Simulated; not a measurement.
## Ba on Ru(0001), hcp start, 2x2 cell: work function, bands and core levels

Aim: how the adsorbate changes the work function, the valence spectrum and the core levels in Ba on Ru(0001), hcp start, 2x2 cell. Spin–orbit coupling is left out of the bands throughout.

Method: DFT, PBE, plane-wave PAW, scalar-relativistic; PAW set soft_1.

**1. Set-up**

The cell holds 4 atoms: 4 Ru. Cell: a = 2.720 Å, b = 2.720 Å, c = 21.420 Å, α = 90.0°, β = 90.0°, γ = 60.0°. It derives from Ru. Vacuum lies along c.

**2. The clean face**

The clean face is the reference for what the added atoms change.

File input.yaml:

```yaml
crystal:
  lattice:
    - [2.72, 0.0, 0.0]
    - [1.36, 2.3555890983, 0.0]
    - [0.0, 0.0, 21.42]
  atoms:
    - { symbol: Ru, position: [0.0, 0.0, 0.649859944] }
    - { symbol: Ru, position: [0.666666667, 0.666666667, 0.549953315] }
    - { symbol: Ru, position: [0.0, 0.0, 0.450046685] }
    - { symbol: Ru, position: [0.666666667, 0.666666667, 0.350140056] }
kpoints:
  mp_grid: { grid: [18, 18, 1] }
scf:
  occupations: { method: fermi_dirac, width: 0.05 }
  n_extra_bands: 12
hamiltonian:
  xc: pbe
  pseudopotentials: { kind: paw, paw: { folder: soft_1 } }
output:
  forces: true
  write_potential: true
  volumetric_format: []
  dos:
    projected: true
    de: 0.05
    e_range: [-30, 12]
    method: { smearing: { sigma: 0.1, scheme: gaussian } }
efield:
  axis: 3
  dipole_correction: true
relax:
  f_tol: 0.03
  max_steps: 50
  constraints: [{ sites: [2, 3] }]
```

The run is started by

```console
$ dft run input.yaml --threads 8 --pin off --max-ram 40960MiB --backend cuda --events-out ev --progress --plain --runs-dir out
```

Numbers of over 12 decimals in the logs are rounded to 6 here.

The log of the run:

```text
The last accepted step is kept in <dir> (removed where the run ends without a failure and the disk answers)
scf.n_extra_bands = 12 over 32 filled bands (N_el = 64.0): the run solves 44 bands
Engine: dft, aarch64-unknown-linux-gnu
Pseudopotentials: kind: paw
Pseudopotential: Ru, paw, valence charge 16, recommended cutoff 420 eV (normal), soft_1/Ru.paw
Functional definition: PBE
  parameter kappa = 0.804
  parameter beta = 0.066725
  exchange = pbe_x(kappa = kappa, mu = beta*pi^2/3)
  correlation = pbe_c(beta = beta)
[...]
Crystal: 4 atoms, lattice volume = 137.242 Å³
Basis set: ecut = 420 eV, 2705 PW (Γ), exchange–correlation on 40×40×288 points (8 copies of the dense FFT grid, shifted against one another)
Bands: 44, of which v1, the nominal top of the filled ones, is band 32 counted from 1 (31 counted from 0)
Symmetry: 6 space group operations
k-points: 37 of 324 (time reversal used)
Non-local potential: Ru, projectors of the file, l = 0: 3, l = 1: 2, l = 2: 2, l = 3: 1
PAW form: soft (Blöchl's): semilocal exchange-correlation on the pseudo side does not see the compensation charge
PAW one-centre angular grid: Ru, 590 points (default); XC on 64 Gauss nodes
Initial density: superposition of atomic densities (neutral atoms: chi_scale 0, normalization atom)
Initial wavefunctions: pseudopotential atomic-orbital guess
[...]
Functional: x = pbe(κ = 0.804, μ = 0.219515), c = pbe(β = 0.066725)
SCF iter   1: F=—  HF=-23515.371196 eV  |F-HF|=—  |Δ(HF+E_count)|=         —  Δρ=7.35e-2  dr2=1.04e1  ethr=3.10e-3  p=0.000 e·Å  D=4.21e-14 V/Å  ΔV_dip=-0.00 eV  dr2_dipole=2.78e-6  V_vac-E_F(+/−)=5.84/5.84 eV  ⟨swp⟩=8.6  Hψ=7915  notcnv=0  defer=17
efield: sawtooth ramp at fractional position 0.9500 (placed from the atoms, in the widest stretch of the axis that holds none; the zero of the levels goes with the place), width 0.1000; the density the first Hamiltonian is built on has a dipole p = 0.000 e·Å; the dipole correction subtracts the counter field D = 4.21e-14 V/Å, which shifts the + side's vacuum level by -0.00 eV against the − side's; the planar-averaged density in the ramp window peaks in size at 1.3e-6 e/Å³
preconditioner: auto → LDOS  [metal: Δε(μ)=0.047 eV  Ē_g=7.470 eV  σ=0.050 eV  W_gap=0.23  n_scr=16 (ndim 8)  ℏωp=17.9 eV  f_vac=0.529  D(μ)=4.37/eV (n_scr^D=16)  β→1.0]
SCF iter   2: F=—  HF=-23515.336833 eV  |F-HF|=—  |Δ(HF+E_count)|=   3.44e-2  Δρ=7.25e-2  dr2=9.11e0  ethr=3.10e-3  p=-0.000 e·Å  D=-6.36e-4 V/Å  ΔV_dip=0.01 eV  dr2_dipole=5.81e-4  V_vac-E_F(+/−)=5.17/5.16 eV  ⟨swp⟩=3.7  Hψ=4509  notcnv=0  defer=86
[...]
SCF iter   8: F=-23512.794062 eV  HF=-23512.794061 eV  |F-HF|=7.68e-7  |Δ(HF+E_count)|=   2.87e-6  Δρ=2.57e-5  dr2=8.58e-7  ethr=1.82e-8  p=0.000 e·Å  D=2.63e-5 V/Å  ΔV_dip=-0.00 eV  dr2_dipole=1.16e-7  V_vac-E_F(+/−)=5.09/5.09 eV  ⟨swp⟩=18.6  Hψ=15296  notcnv=0
SCF 1 converged in 8 iterations: F = -23512.794062 eV  dr2 = 8.58e-7
  Residual-converged pass: ⟨swp⟩=1.0  Hψ=1778  notcnv=0  max |occ|·‖R‖ = 7.0e-9 eV (tolerance 1.0e-8 eV)  dr2=8.58e-7  dr2_onsite=1.29e-8  max |Δocc| = 1.1e-10
  greatest PAW one-centre occupation: 1.000 electrons in one spin orbital (limit 2), on the Ru atom at site 1 (counted from 0), in its partial waves of l = 0
relax step   1: F+E_penalty+E_count = -23512.79406193 eV  Δ(F+E_penalty+E_count) = +0.000e0 eV  max|allowed force component| = 5.829e-1 eV/Å  Δτ_max = 0.0000 Å  (8 SCF iters, dr2 threshold 2.25e-5 eV, accepted)
[...]
iter 1 solved again at ethr=9.38e-4 eV; its pass at ethr=3.10e-3 eV (dr2=6.01e-1 eV) is discarded
SCF iter   1: F=—  HF=-23512.822472 eV  |F-HF|=—  |Δ(HF+E_count)|=         —  Δρ=8.33e-3  dr2=5.53e-1  ethr=9.38e-4  p=0.000 e·Å  D=2.69e-5 V/Å  ΔV_dip=-0.00 eV  dr2_dipole=2.01e-1  V_vac-E_F(+/−)=5.07/5.07 eV  ⟨swp⟩=1.2  Hψ=6085  notcnv=0  defer=73
efield: sawtooth ramp at fractional position 0.9500 (handed on by an earlier solve), width 0.1000; the density the first Hamiltonian is built on has a dipole p = 0.000 e·Å; the dipole correction subtracts the counter field D = 2.69e-5 V/Å, which shifts the + side's vacuum level by -0.00 eV against the − side's; the planar-averaged density in the ramp window peaks in size at 4.5e-6 e/Å³
[...]
SCF 2 converged in 6 iterations: F = -23512.805536 eV  dr2 = 3.05e-6
relax step   2: F+E_penalty+E_count = -23512.80553616 eV  Δ(F+E_penalty+E_count) = -1.147e-2 eV  max|allowed force component| = 4.065e-1 eV/Å  Δτ_max = 0.1092 Å  (6 SCF iters, dr2 threshold 2.12e-5 eV, accepted)
[...]
SCF 3 converged in 6 iterations: F = -23512.813717 eV  dr2 = 7.03e-7
[...]
relax step   3: F+E_penalty+E_count = -23512.81371706 eV  Δ(F+E_penalty+E_count) = -8.181e-3 eV  max|allowed force component| = 1.713e-2 eV/Å  Δτ_max = 0.0471 Å  (6 SCF iters, dr2 threshold 1.03e-5 eV, accepted)
[...]
SCF 4 converged in 3 iterations: F = -23512.813718 eV  dr2 = 3.45e-8
relax step   4: F+E_penalty+E_count = -23512.81371750 eV  Δ(F+E_penalty+E_count) = -4.470e-7 eV  max|allowed force component| = 1.718e-2 eV/Å  Δτ_max = 0.0000 Å  (3 SCF iters, accepted)
[...]
SCF converged after 3 iterations
Free energy (F): -23512.813718 eV
Harris-Foulkes:  -23512.813717 eV  (|F-HF|=1.66e-8)
Internal energy: -23512.773454 eV  (E = F + TS)
E sigma→0 (E₀):  -23512.793586 eV
Entropy (-TS):   -0.040263 eV (-10.066 meV/atom)
Fermi energy:    6.247656 eV
Dipole field:    D = 0.001994 V/Å  (p = 0.001512 e·Å, saw-weighted, corrected)
Work function:   Φ+ = 5.0344 eV   Φ− = 5.0771 eV
Levels:          The Fermi level and band energies are counted from a zero that moves with the ramp; work functions are not
--- Per-component energies (eV) ---
  E_band       = -1305.934358
  E_kinetic    = 1833.279069
  E_local      = -82389.469907  (includes V_loc(G=0)·N_el)
  E_nonlocal   = 1653.751184
  E_hartree    = 39797.943420
  E_xc         = -675.912256
  E_vxc        = -854.293431  (∫ρ·V_xc dr)
  E_paw        = -14006.654764  (= ΣΔE_a)
  E_vpaw       = -1145.094898  (= ΣTr[D̂ρ^β])
  E_aug_tail   = 0.002556  (compensation charges beyond the density's cutoff)
  E_efield     = 0.000002  (sawtooth field / dipole correction)
  E_vefield    = 0.001834  (∫n·V_field dr)
  E_ewald      = 30274.287244
  E_smearing   = -0.040263  (= −TS)
  E_closure    = 0.000000  (closes the sum)
  Σ components = -23512.813718   (vs F -23512.813718, Δ=0.00e0)
--- Forces (eV/Å), atoms counted from 1 ---
  atom   1  Ru     0.00000000    -0.00000000     0.01717628
  atom   2  Ru     0.00000000    -0.00000000    -0.01543955
  atom   3  Ru    -0.00000000     0.00000000    -0.55625945
  atom   4  Ru     0.00000000     0.00000000     0.55448969
  max |Σ_I F_I| component: 3.30e-5 eV/Å
--- Band table (eV; the first three rows and the last of 37) ---
  k-point 0: bands = [... 28 lower, 4.2937, 4.2937, 4.5422, 5.3909, 5.3909, 6.3877, 6.3887, 6.3887, ... 8 higher]
  k-point 1: bands = [... 28 lower, 4.2365, 4.3656, 4.5877, 5.3313, 5.3639, 6.1034, 6.3623, 6.3623, ... 8 higher]
  k-point 2: bands = [... 28 lower, 4.4101, 4.5712, 4.5756, 5.1051, 5.3380, 5.6600, 6.0077, 6.2995, ... 8 higher]
  k-point 36: bands = [... 28 lower, 4.2201, 5.0945, 5.6514, 6.8611, 6.8991, 6.9873, 7.3507, 7.3938, ... 8 higher]
--- Relaxed structure (4 steps of the walk, 4 accepted, 0 SCFs on fresh bases) ---
  F+E_penalty+E_count = -23512.81371750 eV   max|allowed force component| = 1.718e-2 eV/Å
  atoms:
    - { symbol: Ru, position: [-1.6902599022604288e-18, 0, 0.646960] }
    - { symbol: Ru, position: [0.666667, 0.666667, 0.550174] }
    - { symbol: Ru, position: [0.0, 0.0, 0.450047] }
    - { symbol: Ru, position: [0.666667, 0.666667, 0.350140056] }
```

It took 4 s on 1 × NVIDIA GB200 with 8 threads of Arm Neoverse V2, shared host; peak memory 1.3 GiB; 10 s of CPU time.

The steps of the relaxation:

```
step  energy less that of the first step (eV)  largest force component (eV/Å)
   1                                   0.0000                          0.5829
   2                                  -0.0115                          0.4065
   3                                  -0.0197                          0.0171
   4                                  -0.0197                          0.0172
```

The run keeps the 6 symmetry operations that it works with, so distortions that break them were not tested.

The atoms that moved most (Å):

```
atom     dx     dy      dz  length
 Ru1  0.000  0.000  -0.062   0.062
```

The relaxed structure:

```cif
data_structure
_symmetry_space_group_name_H-M 'P 1'
_symmetry_Int_Tables_number 1
_cell_length_a 2.7200
_cell_length_b 2.7200
_cell_length_c 21.4200
_cell_angle_alpha 90.000
_cell_angle_beta 90.000
_cell_angle_gamma 60.000
_cell_volume 137.24
loop_
_atom_site_label
_atom_site_type_symbol
_atom_site_fract_x
_atom_site_fract_y
_atom_site_fract_z
_atom_site_occupancy
Ru1 Ru 0.00000 0.00000 0.64696 1
Ru2 Ru 0.66667 0.66667 0.55017 1
Ru3 Ru 0.00000 0.00000 0.45005 1
Ru4 Ru 0.66667 0.66667 0.35014 1
```

This step gave:

```
free energy                                    : -23512.8137 eV
energy at zero smearing                        : -23512.7936 eV
smearing term TS                               : 0.04026 eV
Fermi energy                                   : 6.248 eV
symmetry operations                            : 6
zero of energy                                 : Fermi level
share of occupied states in no projected shell : 0.0131 of the occupied states in the window
DOS at the Fermi level                         : 4.880 states/eV/cell
work function, upper face                      : 5.035 eV
work function, lower face                      : 5.077 eV
```

This run's widths, added to any smearing of the DOS itself: Gaussian 0.1 eV, Lorentzian 0.1 eV plus 0.03 an eV of depth. Table of intensity by binding energy, zero at the Fermi level; values in % of the maximum within 13 eV:

```
binding energy (eV)  21.2 eV  60 eV  600 eV  1486.7 eV  8047.8 eV
               -1.0     1.20   1.18    1.21       1.21       1.28
               -0.5     2.32   2.30    2.34       2.35       2.48
                0.0     28.6   28.3    28.7       28.9       30.6
                0.5     61.2   60.7    61.5       61.9       64.6
                1.0     53.4   53.6    53.6       53.9       56.9
                1.5     82.8   82.3    83.2       83.6       87.4
                2.0     99.2   99.4    99.2       99.2       99.2
                2.5     76.1   75.0    76.2       76.2       76.0
                3.0     61.2   59.2    61.4       61.5       61.8
                3.5     54.8   52.6    55.3       55.8       58.6
                4.0     62.8   59.7    63.2       63.7       65.5
                4.5     61.2   59.1    61.8       62.5       69.3
                5.0     51.9   49.5    52.6       53.3       62.5
                5.5     46.8   43.6    47.6       48.4       58.7
                6.0     19.0   17.8    19.5       20.0       27.9
                6.5     3.81   3.67    4.09       4.38       9.01
                7.0     1.79   1.77    2.01       2.24       5.96
                7.5     1.10   1.08    1.20       1.32       3.10
                8.0    0.762  0.732   0.787      0.813       1.21
                8.5    0.571  0.548   0.585      0.598      0.794
                9.0    0.448  0.430   0.457      0.466      0.591
```

From the Fermi level. Planar mean, electrostatic potential against z:

```
z (Å)  planar mean, electrostatic potential (eV)
  0.0                                       5.06
  0.5                                       5.07
  1.0                                       5.08
  1.5                                       5.08
  2.0                                       5.08
  2.5                                       5.08
  3.0                                       5.08
  3.5                                       5.07
  4.0                                       5.07
  4.5                                       5.04
  5.0                                       4.96
  5.5                                       4.67
  6.0                                       3.63
  6.5                                     -0.108
  7.0                                      -15.2
  7.5                                      -26.8
  8.0                                      -15.3
  8.5                                      -1.97
  9.0                                      -10.4
  9.5                                      -26.3
 10.0                                      -20.8
 10.5                                      -4.10
 11.0                                      -5.66
 11.5                                      -23.1
 12.0                                      -24.8
 12.5                                      -7.89
 13.0                                      -4.27
 13.5                                      -20.6
 14.0                                      -25.9
 14.5                                      -9.75
 15.0                                       1.47
 15.5                                       4.02
 16.0                                       4.74
 16.5                                       4.95
 17.0                                       5.01
 17.5                                       5.03
 18.0                                       5.03
 18.5                                       5.03
 19.0                                       5.03
 19.5                                       5.03
 20.0                                       5.03
 20.5                                       5.04
 21.0                                       5.05
```

Recipe: projected DOS times atomic cross section and asymmetry factor (unpolarised light, 45° from the beam), occupied states only, Fermi edge at 77 K, a Lorentzian width of 0.1 eV growing by 0.03 eV per eV of binding energy, and a resolution of 0.1 eV. Each atom is damped by exp[−depth/(λ cos θ)], θ = 45° from the normal, λ from the universal curve. Curves are cut 10 eV under the photon energy, above any shell that the free atom's threshold puts out of reach, or at the lower edge of the window: 9.2 eV at 21.2 eV, 9.2 eV at 60 eV, 9.2 eV at 600 eV, 9.2 eV at 1486.7 eV and 9.2 eV at 8047.8 eV. Matrix elements of the solid and inelastic losses aren't modelled, nor non-dipole terms, which matter above 3 keV.

Share of each shell in the spectrum's area (%), by photon energy:

```
shell  21.2 eV  60 eV  600 eV  1486.7 eV  8047.8 eV
Ru 5s      0.0    0.4     0.8        1.7       14.5
Ru 4d     99.9   99.6    99.1       98.2       84.9
```

Cross sections used, in Mb an electron:

```
shell  21.2 eV  60 eV  600 eV  1486.7 eV  8047.8 eV
Ru 5s    0.017  0.023  0.0012     2.4e-4     8.8e-6
Ru 4d      3.8   0.57   0.012     0.0013     4.3e-6
```

At the Fermi level the DOS is 4.88 states/eV a cell, and on the broadened curves Ru 4d holds 92 % of the total there.

(Part 1 of 4 ends here.)

[Logs are printed without paths, hosts, clocks, repeated set-up lines and the standing remarks that a program may print on its own settings, such as how far it seeks lower states.]

[Hosts, paths, dates, database ids (printed as entryN), source tags and the programs' standing remarks are cut or masked in the printed files.]

[Maps of the electrostatic potential energy from the program leave out the sawtooth potential of an applied field or a dipole correction, so their vacuum need not be flat; work functions include it.]
